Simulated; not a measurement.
## Is ZrInGa in the AlB2 type a stable metal?

Question: is the lattice of ZrInGa in the AlB2 type stable, and if so, what are its coupling constant and resistivity?

Method: DFT PBE, scalar-relativistic, plane waves, PAW; PAW set soft_1.

The structure was built from a prototype and need not be the compound's stable phase.

## 1. The starting structure

It takes space group P-6m2 (No. 187, hexagonal). Conventional cell: a = 4.232 Å, b = 4.232 Å, c = 4.444 Å, α = 90.00°, β = 90.00°, γ = 120.00°. Nearest to Zr lie 6 Ga at 3.30 Å and 6 In at 3.30 Å. Ga has 3 In at 2.44 Å and 6 Zr at 3.30 Å nearest. Nearest to In lie 3 Ga at 2.44 Å and 6 Zr at 3.30 Å. Farther neighbours are not listed.

## 2. Relaxation

Lattice constant and positions set the bands and the force constants, so the cell is relaxed first.

Input file input.yaml:

```yaml
crystal:
  lattice:
    - [4.23247, 0.0, 0.0]
    - [-2.11623, 3.66542, 0.0]
    - [0.0, 0.0, 4.44409]
  atoms:
    - { symbol: Zr, position: [0.0, 0.0, 0.0] }
    - { symbol: Ga, position: [0.33333333, 0.66666667, 0.5] }
    - { symbol: In, position: [0.66666667, 0.33333333, 0.5] }
kpoints:
  mp_grid: { grid: [9, 9, 8] }
hamiltonian:
  xc: pbe
  pseudopotentials: { kind: paw, paw: { folder: soft_1 } }
scf:
  occupations: { method: gaussian, width: 0.1 }
output:
  forces: true
  stress: true
  eigenvalues: true
relax:
  adjacent_minimum: "off"
  f_tol: 0.005
  max_steps: 80
  cell: { stress_tol: 0.05 }
```

Launch:

```
$ dft run input.yaml --threads 4 --pin off --max-ram 12288MiB --backend cpu --events-out ev --progress --plain --runs-dir out
```

Numbers of over 12 decimals in the logs are rounded to 6 here.

What it wrote:

```text
Engine: dft, aarch64-unknown-linux-gnu
Pseudopotentials: kind: paw
Pseudopotential: Zr, paw, valence charge 12, recommended cutoff 420 eV (normal), soft_1/Zr.paw
Pseudopotential: Ga, paw, valence charge 13, recommended cutoff 420 eV (normal), soft_1/Ga.paw
Pseudopotential: In, paw, valence charge 13, recommended cutoff 420 eV (normal), soft_1/In.paw
Functional definition: PBE
  parameter kappa = 0.804
  parameter beta = 0.066725
  exchange = pbe_x(kappa = kappa, mu = beta*pi^2/3)
  correlation = pbe_c(beta = beta)
Crystal: 3 atoms, lattice volume = 68.945 Å³
Basis set: ecut = 420 eV, 1353 PW (Γ), exchange–correlation on 60×60×60 points (8 copies of the dense FFT grid, shifted against one another)
Bands: 23, of which v1, the nominal top of the filled ones, is band 19 counted from 1 (18 counted from 0)
Symmetry: 12 space group operations
Space group: P-6m2 (ITA 187), of the structure as read, at distance tolerance 4.1e-5 Å
k-points: 60 of 648 (time reversal used)
Non-local potential: Zr, projectors of the file, l = 0: 3, l = 1: 2, l = 2: 2, l = 3: 1
Non-local potential: Ga, projectors of the file, l = 0: 2, l = 1: 2, l = 2: 3, l = 3: 1
Non-local potential: In, projectors of the file, l = 0: 2, l = 1: 2, l = 2: 2, l = 3: 1
PAW form: soft (Blöchl's): semilocal exchange-correlation on the pseudo side does not see the compensation charge
PAW one-centre angular grid: Zr, 590 points (default); XC on 64 Gauss nodes
PAW one-centre angular grid: Ga, 590 points (default); XC on 64 Gauss nodes
PAW one-centre angular grid: In, 590 points (default); XC on 64 Gauss nodes
Initial density: superposition of atomic densities (chi_scale 0.1, normalization cell, long waves kept (reshape's long-wave potential 0.00 eV rms))
Initial wavefunctions: pseudopotential atomic-orbital guess
Functional: x = pbe(κ = 0.804, μ = 0.219515), c = pbe(β = 0.066725)
SCF iter   1: F=—  HF=-13564.817577 eV  |F-HF|=—  |Δ(HF+E_count)|=         —  Δρ=3.39e-2  dr2=1.07e0  ethr=3.10e-3  ⟨swp⟩=5.8  Hψ=6162  notcnv=0
preconditioner: auto → Kerker (q_TF=auto, 2.470 Å⁻¹)  [metal: Δε(μ)=0.020 eV  Ē_g=11.467 eV  σ=0.100 eV  W_gap=0.11  n_scr=20 (ndim 8)  ℏωp=24.5 eV  f_vac=0.000  D(μ)=0.62/eV (n_scr^D=0)]
SCF iter   2: F=—  HF=-13564.541353 eV  |F-HF|=—  |Δ(HF+E_count)|=   2.76e-1  Δρ=1.94e-2  dr2=2.05e-1  ethr=2.81e-3  ⟨swp⟩=2.0  Hψ=3000  notcnv=0
SCF iter   3: F=—  HF=-13564.540279 eV  |F-HF|=—  |Δ(HF+E_count)|=   1.07e-3  Δρ=9.20e-3  dr2=5.20e-2  ethr=5.38e-4  ⟨swp⟩=2.0  Hψ=2517  notcnv=0
SCF iter   4: F=—  HF=-13564.536710 eV  |F-HF|=—  |Δ(HF+E_count)|=   3.57e-3  Δρ=3.76e-3  dr2=6.74e-3  ethr=1.37e-4  ⟨swp⟩=2.0  Hψ=2519  notcnv=0
SCF iter   5: F=—  HF=-13564.536409 eV  |F-HF|=—  |Δ(HF+E_count)|=   3.01e-4  Δρ=8.23e-4  dr2=4.58e-4  ethr=1.77e-5  ⟨swp⟩=2.0  Hψ=2271  notcnv=0
SCF iter   6: F=—  HF=-13564.536416 eV  |F-HF|=—  |Δ(HF+E_count)|=   7.07e-6  Δρ=2.13e-4  dr2=4.62e-5  ethr=1.20e-6  ⟨swp⟩=2.0  Hψ=2274  notcnv=0
SCF iter   7: F=—  HF=-13564.536412 eV  |F-HF|=—  |Δ(HF+E_count)|=   3.61e-6  Δρ=5.97e-5  dr2=6.94e-6  ethr=1.22e-7  ⟨swp⟩=3.0  Hψ=2539  notcnv=0
SCF iter   8: F=—  HF=-13564.536410 eV  |F-HF|=—  |Δ(HF+E_count)|=   1.88e-6  Δρ=2.38e-5  dr2=4.06e-7  ethr=1.83e-8  ⟨swp⟩=2.0  Hψ=1677  notcnv=0
SCF iter   9: F=-13564.536410 eV  HF=-13564.536410 eV  |F-HF|=1.97e-8  |Δ(HF+E_count)|=   6.22e-8  Δρ=6.63e-6  dr2=5.24e-8  ethr=2.63e-10  ⟨swp⟩=4.6  Hψ=5514  notcnv=0
SCF 1 converged in 9 iterations: F = -13564.536410 eV  dr2 = 5.24e-8
  greatest PAW one-centre occupation: 0.996 electrons in one spin orbital (limit 2), on the Zr atom at site 0 (counted from 0), in its partial waves of l = 0
relax step   1: F+E_penalty+E_count = -13564.53641030 eV  Δ(F+E_penalty+E_count) = +0.000e0 eV  max|allowed force component| = 5.860e-17 eV/Å  Δτ_max = 0.0000 Å  P = -2.318 GPa  Ω = 68.945 Å³  (9 SCF iters, dr2 threshold 1.00e-7 eV, accepted)
Crystal: 3 atoms, lattice volume = 67.059 Å³
Basis set: ecut = 420 eV, 1305 PW (Γ), exchange–correlation on 60×60×60 points (8 copies of the dense FFT grid, shifted against one another)
Initial density: handed on by an earlier stage of this run
Initial wavefunctions: those handed on with the density
iter 1 solved again at ethr=6.13e-5 eV; its pass at ethr=3.10e-3 eV (dr2=2.33e-2 eV) is discarded
SCF iter   1: F=—  HF=-13564.871623 eV  |F-HF|=—  |Δ(HF+E_count)|=         —  Δρ=4.11e-3  dr2=2.38e-2  ethr=6.13e-5  ⟨swp⟩=1.6  Hψ=8624  notcnv=0
preconditioner: auto → Kerker (q_TF=auto, 2.482 Å⁻¹)  [metal: Δε(μ)=0.053 eV  Ē_g=12.693 eV  σ=0.100 eV  W_gap=0.28  n_scr=20 (ndim 8)  ℏωp=24.8 eV  f_vac=0.000  D(μ)=0.59/eV (n_scr^D=0)]
SCF iter   2: F=—  HF=-13564.867211 eV  |F-HF|=—  |Δ(HF+E_count)|=   4.41e-3  Δρ=2.28e-3  dr2=6.52e-3  ethr=6.13e-5  ⟨swp⟩=2.0  Hψ=1485  notcnv=0
SCF iter   3: F=—  HF=-13564.865662 eV  |F-HF|=—  |Δ(HF+E_count)|=   1.55e-3  Δρ=7.19e-4  dr2=4.99e-4  ethr=1.72e-5  ⟨swp⟩=2.0  Hψ=2227  notcnv=0
SCF iter   4: F=—  HF=-13564.865428 eV  |F-HF|=—  |Δ(HF+E_count)|=   2.34e-4  Δρ=3.45e-4  dr2=1.15e-4  ethr=1.31e-6  ⟨swp⟩=2.0  Hψ=2407  notcnv=0
SCF iter   5: F=—  HF=-13564.865374 eV  |F-HF|=—  |Δ(HF+E_count)|=   5.44e-5  Δρ=1.26e-4  dr2=1.67e-5  ethr=3.02e-7  ⟨swp⟩=2.0  Hψ=2301  notcnv=0
SCF iter   6: F=—  HF=-13564.865370 eV  |F-HF|=—  |Δ(HF+E_count)|=   3.68e-6  Δρ=3.10e-5  dr2=8.30e-7  ethr=4.40e-8  ⟨swp⟩=2.1  Hψ=2377  notcnv=0
SCF iter   7: F=-13564.865370 eV  HF=-13564.865370 eV  |F-HF|=5.90e-8  |Δ(HF+E_count)|=   5.16e-8  Δρ=1.10e-5  dr2=1.26e-7  ethr=7.89e-10  ⟨swp⟩=6.6  Hψ=7220  notcnv=0
SCF 2 converged in 7 iterations: F = -13564.865370 eV  dr2 = 1.26e-7
relax step   2: F+E_penalty+E_count = -13564.86537025 eV  Δ(F+E_penalty+E_count) = -3.290e-1 eV  max|allowed force component| = 3.417e-17 eV/Å  Δτ_max = 0.0000 Å  P = -2.324 GPa  Ω = 67.059 Å³  energy of the carried Pulay correction = +2.989e-4 eV  (7 SCF iters, dr2 threshold 3.00e-7 eV, accepted)
Crystal: 3 atoms, lattice volume = 64.612 Å³
Basis set: ecut = 420 eV, 1267 PW (Γ), exchange–correlation on 60×60×60 points (8 copies of the dense FFT grid, shifted against one another)
iter 1 solved again at ethr=7.83e-5 eV; its pass at ethr=3.10e-3 eV (dr2=2.97e-2 eV) is discarded
SCF iter   1: F=—  HF=-13565.110440 eV  |F-HF|=—  |Δ(HF+E_count)|=         —  Δρ=4.43e-3  dr2=3.02e-2  ethr=7.83e-5  ⟨swp⟩=1.9  Hψ=9764  notcnv=0
preconditioner: auto → Kerker (q_TF=auto, 2.497 Å⁻¹)  [metal: Δε(μ)=0.035 eV  Ē_g=12.812 eV  σ=0.100 eV  W_gap=0.19  n_scr=20 (ndim 8)  ℏωp=25.3 eV  f_vac=0.000  D(μ)=0.69/eV (n_scr^D=0)]
[...]
SCF iter   6: F=—  HF=-13565.102147 eV  |F-HF|=—  |Δ(HF+E_count)|=   2.32e-6  Δρ=3.23e-5  dr2=1.19e-6  ethr=3.40e-8  ⟨swp⟩=2.0  Hψ=2515  notcnv=0
SCF iter   7: F=-13565.102147 eV  HF=-13565.102147 eV  |F-HF|=3.23e-8  |Δ(HF+E_count)|=   1.42e-7  Δρ=8.90e-6  dr2=7.43e-8  ethr=7.89e-10  ⟨swp⟩=8.0  Hψ=7736  notcnv=0
SCF 3 converged in 7 iterations: F = -13565.102147 eV  dr2 = 7.43e-8
relax step   3: F+E_penalty+E_count = -13565.10214657 eV  Δ(F+E_penalty+E_count) = -2.368e-1 eV  max|allowed force component| = 1.076e-16 eV/Å  Δτ_max = 0.0000 Å  P = -1.093 GPa  Ω = 64.612 Å³  energy of the carried Pulay correction = +7.065e-4 eV  (7 SCF iters, dr2 threshold 3.00e-7 eV, accepted)
[... from here on, the SCF cycles and remarks between the steps are left out ...]
relax step   4: F+E_penalty+E_count = -13565.24442826 eV  Δ(F+E_penalty+E_count) = -1.423e-1 eV  max|allowed force component| = 6.862e-17 eV/Å  Δτ_max = 0.0000 Å  P = +0.194 GPa  Ω = 62.522 Å³  energy of the carried Pulay correction = +1.076e-3 eV  (8 SCF iters, dr2 threshold 3.00e-7 eV, accepted)
relax step   5: F+E_penalty+E_count = -13565.29659228 eV  Δ(F+E_penalty+E_count) = -5.216e-2 eV  max|allowed force component| = 7.055e-17 eV/Å  Δτ_max = 0.0000 Å  P = +0.821 GPa  Ω = 61.372 Å³  energy of the carried Pulay correction = +1.289e-3 eV  (7 SCF iters, dr2 threshold 3.00e-7 eV, accepted)
relax step   6: F+E_penalty+E_count = -13565.31938452 eV  Δ(F+E_penalty+E_count) = -2.279e-2 eV  max|allowed force component| = 6.611e-17 eV/Å  Δτ_max = 0.0000 Å  P = -0.240 GPa  Ω = 61.745 Å³  energy of the carried Pulay correction = +1.223e-3 eV  (6 SCF iters, dr2 threshold 3.00e-7 eV, accepted)
relax step   7: F+E_penalty+E_count = -13565.36034861 eV  Δ(F+E_penalty+E_count) = -4.096e-2 eV  max|allowed force component| = 5.667e-17 eV/Å  Δτ_max = 0.0000 Å  P = +0.946 GPa  Ω = 60.667 Å³  energy of the carried Pulay correction = +1.427e-3 eV  (7 SCF iters, dr2 threshold 3.00e-7 eV, accepted)
relax step   8: F+E_penalty+E_count = -13565.38580870 eV  Δ(F+E_penalty+E_count) = -2.546e-2 eV  max|allowed force component| = 2.790e-17 eV/Å  Δτ_max = 0.0000 Å  P = -0.617 GPa  Ω = 61.592 Å³  energy of the carried Pulay correction = +1.259e-3 eV  (6 SCF iters, dr2 threshold 3.00e-7 eV, accepted)
relax step   9: F+E_penalty+E_count = -13565.38998838 eV  Δ(F+E_penalty+E_count) = -4.180e-3 eV  max|allowed force component| = 3.951e-17 eV/Å  Δτ_max = 0.0000 Å  P = -0.393 GPa  Ω = 61.373 Å³  energy of the carried Pulay correction = +1.297e-3 eV  (7 SCF iters, dr2 threshold 3.00e-7 eV, accepted)
relax step  10: F+E_penalty+E_count = -13565.39376410 eV  Δ(F+E_penalty+E_count) = -3.776e-3 eV  max|allowed force component| = 3.932e-17 eV/Å  Δτ_max = 0.0000 Å  P = -0.006 GPa  Ω = 61.080 Å³  energy of the carried Pulay correction = +1.353e-3 eV  (6 SCF iters, dr2 threshold 3.00e-7 eV, accepted)
Basis set: ecut = 420 eV, 1217 PW (Γ), exchange–correlation on 64×64×48 points (8 copies of the dense FFT grid, shifted against one another)
Initial wavefunctions: pseudopotential atomic-orbital guess (no wavefunctions were taken with the density)
iter 1 solved again at ethr=8.47e-8 eV; its pass at ethr=3.10e-3 eV (dr2=3.22e-5 eV) is discarded
SCF iter   1: F=—  HF=-13565.391999 eV  |F-HF|=—  |Δ(HF+E_count)|=         —  Δρ=1.37e-3  dr2=3.05e-5  ethr=8.47e-8  ⟨swp⟩=2.7  Hψ=9954  notcnv=0
preconditioner: auto → Kerker (q_TF=auto, 2.521 Å⁻¹)  [metal: Δε(μ)=0.023 eV  Ē_g=15.603 eV  σ=0.100 eV  W_gap=0.13  n_scr=20 (ndim 8)  ℏωp=28.5 eV  f_vac=0.000  D(μ)=3.31/eV (n_scr^D=32)]
SCF iter   2: F=—  HF=-13565.394036 eV  |F-HF|=—  |Δ(HF+E_count)|=   2.04e-3  Δρ=7.08e-4  dr2=1.19e-5  ethr=8.02e-8  ⟨swp⟩=2.0  Hψ=1697  notcnv=0
SCF iter   3: F=—  HF=-13565.394707 eV  |F-HF|=—  |Δ(HF+E_count)|=   6.70e-4  Δρ=1.10e-4  dr2=3.09e-7  ethr=3.13e-8  ⟨swp⟩=2.0  Hψ=2091  notcnv=0
SCF iter   4: F=—  HF=-13565.394719 eV  |F-HF|=—  |Δ(HF+E_count)|=   1.24e-5  Δρ=2.25e-5  dr2=5.60e-8  ethr=8.14e-10  ⟨swp⟩=2.0  Hψ=2288  notcnv=0
SCF iter   5: F=—  HF=-13565.394720 eV  |F-HF|=—  |Δ(HF+E_count)|=   6.04e-7  Δρ=3.60e-6  dr2=3.66e-9  ethr=1.47e-10  ⟨swp⟩=2.0  Hψ=2274  notcnv=0
SCF iter   6: F=—  HF=-13565.394720 eV  |F-HF|=—  |Δ(HF+E_count)|=   5.59e-9  Δρ=1.54e-6  dr2=4.33e-10  ethr=9.62e-12  ⟨swp⟩=2.0  Hψ=2286  notcnv=0
SCF iter   7: F=-13565.394720 eV  HF=-13565.394720 eV  |F-HF|=7.28e-12  |Δ(HF+E_count)|=   1.60e-9  Δρ=1.77e-7  dr2=2.42e-11  ethr=1.00e-12  ⟨swp⟩=4.1  Hψ=6792  notcnv=0
SCF 11 converged in 7 iterations: F = -13565.394720 eV  dr2 = 2.42e-11
relax step  11: F+E_penalty+E_count = -13565.39471959 eV  Δ(F+E_penalty+E_count) = -9.555e-4 eV  max|allowed force component| = 3.074e-17 eV/Å  Δτ_max = 0.0000 Å  P = +0.038 GPa  Ω = 61.080 Å³  stress off target by 4.91e-2 GPa  SCF on the basis re-selected at this cell (its energy is not comparable with the rows above)  (7 SCF iters)
basis re-selected at this cell: Δ(F+E_penalty+E_count) = -9.555e-4 eV, ΔP = +0.044 GPa vs the last step (what re-selecting the basis moved, of the pressure what is left beyond the Pulay correction that the steps carried, after the strain that the cell walked since its last selection, with what the two solves' SCF thresholds leave and, on support functions, any second-order correction that the steps lacked; it is no measure of the basis error at this ecutwfc). The dense FFT grid was sized anew with the basis: this SCF ran on 32×32×24 points, the steps before it on 30×30×30, so part of this shift can come from that change (see relax.cell in the input reference). [rest of the remark cut]
SCF converged after 7 iterations
Free energy (F): -13565.394720 eV
Harris-Foulkes:  -13565.394720 eV  (|F-HF|=7.28e-12)
Internal energy: -13565.378191 eV  (E = F + TS)
E sigma→0 (E₀):  -13565.386455 eV
Entropy (-TS):   -0.016529 eV (-5.510 meV/atom)
Fermi energy:    13.421122 eV
--- Per-component energies (eV) ---
  E_band       = -91.603761
  E_kinetic    = 648.186246
  E_local      = -2749.242167  (includes V_loc(G=0)·N_el)
  E_nonlocal   = 307.503079
  E_hartree    = 1404.338640
  E_xc         = -362.081273
  E_vxc        = -329.813177  (∫ρ·V_xc dr)
  E_paw        = -9163.689905  (= ΣΔE_a)
  E_vpaw       = -776.914982  (= ΣTr[D̂ρ^β])
  E_aug_tail   = -0.000080  (compensation charges beyond the density's cutoff)
  E_ewald      = -3650.392732
  E_smearing   = -0.016529  (= −TS)
  E_closure    = 0.000000  (closes the sum)
  Σ components = -13565.394720   (vs F -13565.394720, Δ=0.00e0)
--- Forces (eV/Å), atoms counted from 1 ---
  atom   1  Zr     0.00000000    -0.00000000     0.00000000
  atom   2  Ga    -0.00000000     0.00000000     0.00000000
  atom   3  In     0.00000000    -0.00000000     0.00000000
  max |Σ_I F_I| component: 3.27e-17 eV/Å
--- Stress (GPa, compression-positive) ---
        0.049053       0.000000       0.000000
        0.000000       0.049053       0.000000
        0.000000       0.000000       0.016865
  P = ⅓ Tr σ = 0.0383 GPa (0.383 kbar)
--- Band table (eV; the first three rows and the last of 60) ---
  k-point 0: bands = [... 15 lower, 10.3223, 10.3223, 11.4445, 11.9396, 15.0324, 15.0324, 15.7746, 15.7746]
  k-point 1: bands = [... 15 lower, 10.5678, 10.5678, 11.6706, 12.1829, 14.0258, 14.0258, 15.9669, 16.8805]
  k-point 2: bands = [... 15 lower, 11.2815, 11.2815, 11.6388, 12.3577, 12.9566, 12.9566, 15.1385, 16.9344]
  k-point 59: bands = [... 15 lower, 7.9112, 10.7065, 10.8311, 11.3521, 14.1361, 14.7288, 15.3587, 15.5473]
--- Relaxed structure (10 steps of the walk, 10 accepted, 1 SCFs on fresh bases) ---
  F+E_penalty+E_count = -13565.39471959 eV   max|allowed force component| = 3.074e-17 eV/Å   (the final SCF, on the basis selected at the relaxed cell)
  cell:  # Å, volume = 61.0804 Å³
    - [4.705536, -3.209408095230425e-6, -1.34292775588793e-17]
    - [-2.352765, 4.075115, 6.7146308471391575e-18]
    - [-1.4100742912610343e-17, 0, 3.185318]
  atoms:
    - { symbol: Zr, position: [0, 0, 0] }
    - { symbol: Ga, position: [0.333333, 0.666667, 0.5] }
    - { symbol: In, position: [0.666667, 0.333333, 0.5] }
```

Wall time 44 s (4 threads of Arm Neoverse V1, shared host); peak memory 0.49 GiB; 2.8 min of CPU time.

Relaxation path:

```
step  energy less that of the first step (eV)  largest force component (eV/Å)  pressure (GPa)  volume (Å³)
   1                                   0.0000                          0.0000           -2.32        68.94
   2                                  -0.3290                          0.0000           -2.32        67.06
   3                                  -0.5657                          0.0000           -1.09        64.61
   4                                  -0.7080                          0.0000            0.19        62.52
   5                                  -0.7602                          0.0000            0.82        61.37
   6                                  -0.7830                          0.0000           -0.24        61.74
   7                                  -0.8239                          0.0000            0.95        60.67
   8                                  -0.8494                          0.0000           -0.62        61.59
   9                                  -0.8536                          0.0000           -0.39        61.37
  10                                  -0.8574                          0.0000           -0.01        61.08
 11*                                  -0.8583                          0.0000            0.04        61.08
```

Relaxation steps marked * repeat the geometry before them on a plane-wave basis chosen anew for their cell, so energy and pressure can jump there.

The run keeps the 12 symmetry operations that it works with, so distortions that break them were not tested.

```
     cell as run  before  after   change
           a (Å)   4.232  4.706  +11.2 %
           b (Å)   4.232  4.706  +11.2 %
           c (Å)   4.444  3.185  -28.3 %
volume (Å³/atom)   22.98  20.36  -11.4 %
```

The relaxed structure:

```xyz
3
Lattice="4.7055 0.0000 0.0000 -2.3528 4.0751 0.0000 0.0000 0.0000 3.1853" Properties=species:S:1:pos:R:3 pbc="T T T"
Zr    0.0000    0.0000    0.0000
Ga    0.0000    2.7167    1.5927
In    2.3528    1.3584    1.5927
```

Numbers from this step:

* pressure: 0.03832 GPa
* volume per atom: 20.36 Å³/atom
* metallic on mesh: yes
* gap on the k-mesh: 0 eV

The largest force is now zero by symmetry and the largest stress component 0.049 GPa.

## 3. Relaxing cell and atoms

The cell moved far, so the relaxation is started again from the new cell to confirm it.

input.yaml, the sections that differ from step 2:

```yaml
crystal:
  lattice:
    - [4.7055356461, -3.2094e-06, 0.0]
    - [-2.3527650436, 4.0751150126, 0.0]
    - [0.0, 0.0, 3.1853178482]
  atoms:
    - { symbol: Zr, position: [0.0, 0.0, 0.0] }
    - { symbol: Ga, position: [0.3333333333, 0.6666666667, 0.5] }
    - { symbol: In, position: [0.6666666667, 0.3333333333, 0.5] }
kpoints:
  mp_grid: { grid: [9, 9, 10] }
# hamiltonian, scf, output, relax: as in step 2
```

What it wrote:

```text
[the first part of the log is left out]
  E_vxc        = -329.812354  (∫ρ·V_xc dr)
  E_paw        = -9163.673584  (= ΣΔE_a)
  E_vpaw       = -776.893504  (= ΣTr[D̂ρ^β])
  E_aug_tail   = -0.000074  (compensation charges beyond the density's cutoff)
  E_ewald      = -3648.365134
  E_smearing   = -0.017157  (= −TS)
  E_closure    = -0.000000  (closes the sum)
  Σ components = -13565.392828   (vs F -13565.392828, Δ=0.00e0)
[...]
--- Stress (GPa, compression-positive) ---
       -0.001063       0.000000      -0.000000
        0.000000      -0.001063      -0.000000
       -0.000000      -0.000000      -0.001006
  P = ⅓ Tr σ = -0.0010 GPa (-0.010 kbar)
--- Band table (eV; the first three rows and the last of 72) ---
[...]
--- Relaxed structure (4 steps of the walk, 4 accepted, 1 SCFs on fresh bases) ---
[...]
cell:  # Å, volume = 61.1228 Å³
    - [4.694796, -3.2020909940905914e-6, -2.6087548425085706e-19]
    - [-2.347395, 4.065814, 1.3043758803315394e-19]
    - [-1.7659441956080869e-19, 0, 3.202132]
  atoms:
    - { symbol: Zr, position: [0, 0, 0] }
    - { symbol: Ga, position: [0.333333, 0.666667, 0.5] }
    - { symbol: In, position: [0.666667, 0.333333, 0.5] }
```

Wall time 17 s (4 threads); peak memory 0.48 GiB; 64 s of CPU time.

Step by step:

```
step  energy less that of the first step (eV)  largest force component (eV/Å)  pressure (GPa)  volume (Å³)
   1                                   0.0000                          0.0000            0.05        61.08
   2                                  -0.0004                          0.0000           -0.20        61.26
   3                                  -0.0004                          0.0000            0.13        61.03
   4                                  -0.0005                          0.0000            0.00        61.12
   5                                  -0.0005                          0.0000            0.00        61.12
```

The log counts 1 steps on a newly chosen plane-wave basis, not all of them marked here; energy and pressure can jump at such steps.

```
conventional cell, symmetrised  before  after  change
                         a (Å)   4.706  4.695  -0.2 %
                         b (Å)   4.706  4.695  -0.2 %
                         c (Å)   3.185  3.202  +0.5 %
              volume (Å³/atom)   20.36  20.37  +0.1 %
```

The relaxed structure:

```cif
data_structure
_symmetry_space_group_name_H-M 'P 1'
_symmetry_Int_Tables_number 1
_cell_length_a 4.6948
_cell_length_b 4.6948
_cell_length_c 3.2021
_cell_angle_alpha 90.000
_cell_angle_beta 90.000
_cell_angle_gamma 120.000
_cell_volume 61.12
loop_
_atom_site_label
_atom_site_type_symbol
_atom_site_fract_x
_atom_site_fract_y
_atom_site_fract_z
_atom_site_occupancy
Zr1 Zr 0.00000 0.00000 0.00000 1
Ga2 Ga 0.33333 0.66667 0.50000 1
In3 In 0.66667 0.33333 0.50000 1
```

Numbers from this step:

```yaml
pressure: -0.001044 GPa
volume_per_atom: 20.37 Å³/atom
```

The largest force is now zero by symmetry and the largest stress component 0.0011 GPa.

(Continued in part 2 of 3.)

[Logs are printed without paths, hosts, clocks, repeated set-up lines and the standing remarks that a program may print on its own settings, such as how far it seeks lower states.]

[Hosts, paths, dates, database ids (printed as entryN), source tags and the programs' standing remarks are cut or masked in the printed files.]
